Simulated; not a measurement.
```
Simulated STM of Au(111)-c(4x2)-Li, fcc site
1.0
     5.76999    0.00000    0.00000
     0.00000    4.99696    0.00000
     0.00000    0.00000   26.18195
Au Li
16 1
Direct
  0.00000 0.00000 0.32465
  0.25000 0.50000 0.32465
  0.50000 0.00000 0.32465
  0.75000 0.50000 0.32465
  0.00000 0.66667 0.41462
  0.25000 0.16667 0.41462
  0.50000 0.66667 0.41462
  0.75000 0.16667 0.41462
  0.99955 0.34212 0.50861
  0.25000 0.84178 0.50767
  0.50045 0.34212 0.50861
  0.75000 0.83974 0.50809
  0.99643 0.00803 0.60461
  0.25000 0.51682 0.60622
  0.50357 0.00803 0.60461
  0.75000 0.50676 0.60875
  0.25000 0.16979 0.67843
# method: plane-wave DFT, PBE, built-in PAW; Tersoff-Hamann images (and 1 further level or step)
# program: unnamed code
# settings of one run: cutoff 420 eV, 10×12×1 k-mesh, Fermi-Dirac occupations, smearing width 0.05 eV, surface Au(111)-c(4x2)-Li, fcc site, biases (-0.3, -1, -2, 0.3, 1, 2) V, heights (3, 5) Å
# cost: 4 runs, 8.9 min in all on 8 threads of Arm Neoverse N1, shared host (the runs of this entry)
# notes: The program’s warnings: xc potential rough in thin density. The in-plane cell was held at the value typed in, not relaxed. Spin-orbit coupling is left out, which matters for the bands of elements this heavy.
# work function: 2.39 eV
# filled states, sample bias -0.3 V, setpoint the mean density at 3 Å: corrugation 0.50 Å, highest over Li
# filled states, sample bias -0.3 V, setpoint the mean density at 5 Å: corrugation 0.23 Å, highest over Li
# filled states, sample bias -1 V, setpoint the mean density at 3 Å: corrugation 0.45 Å, highest over Li
# filled states, sample bias -1 V, setpoint the mean density at 5 Å: corrugation 0.22 Å, highest over Li
# filled states, sample bias -2 V, setpoint the mean density at 3 Å: corrugation 0.41 Å, highest over Li
# filled states, sample bias -2 V, setpoint the mean density at 5 Å: corrugation 0.21 Å, highest over Li
# empty states, sample bias +0.3 V, setpoint the mean density at 3 Å: corrugation 0.56 Å, highest over Li
# empty states, sample bias +0.3 V, setpoint the mean density at 5 Å: corrugation 0.25 Å, highest over Li
# empty states, sample bias +1 V, setpoint the mean density at 3 Å: corrugation 0.73 Å, highest over Li
# empty states, sample bias +1 V, setpoint the mean density at 5 Å: corrugation 0.29 Å, highest over Li
```

[Logs are printed without paths, hosts, clocks, repeated set-up lines and the standing remarks that a program may print on its own settings, such as how far it seeks lower states.]

[Hosts, paths, dates, database ids (printed as entryN), source tags and the programs' standing remarks are cut or masked in the printed files.]
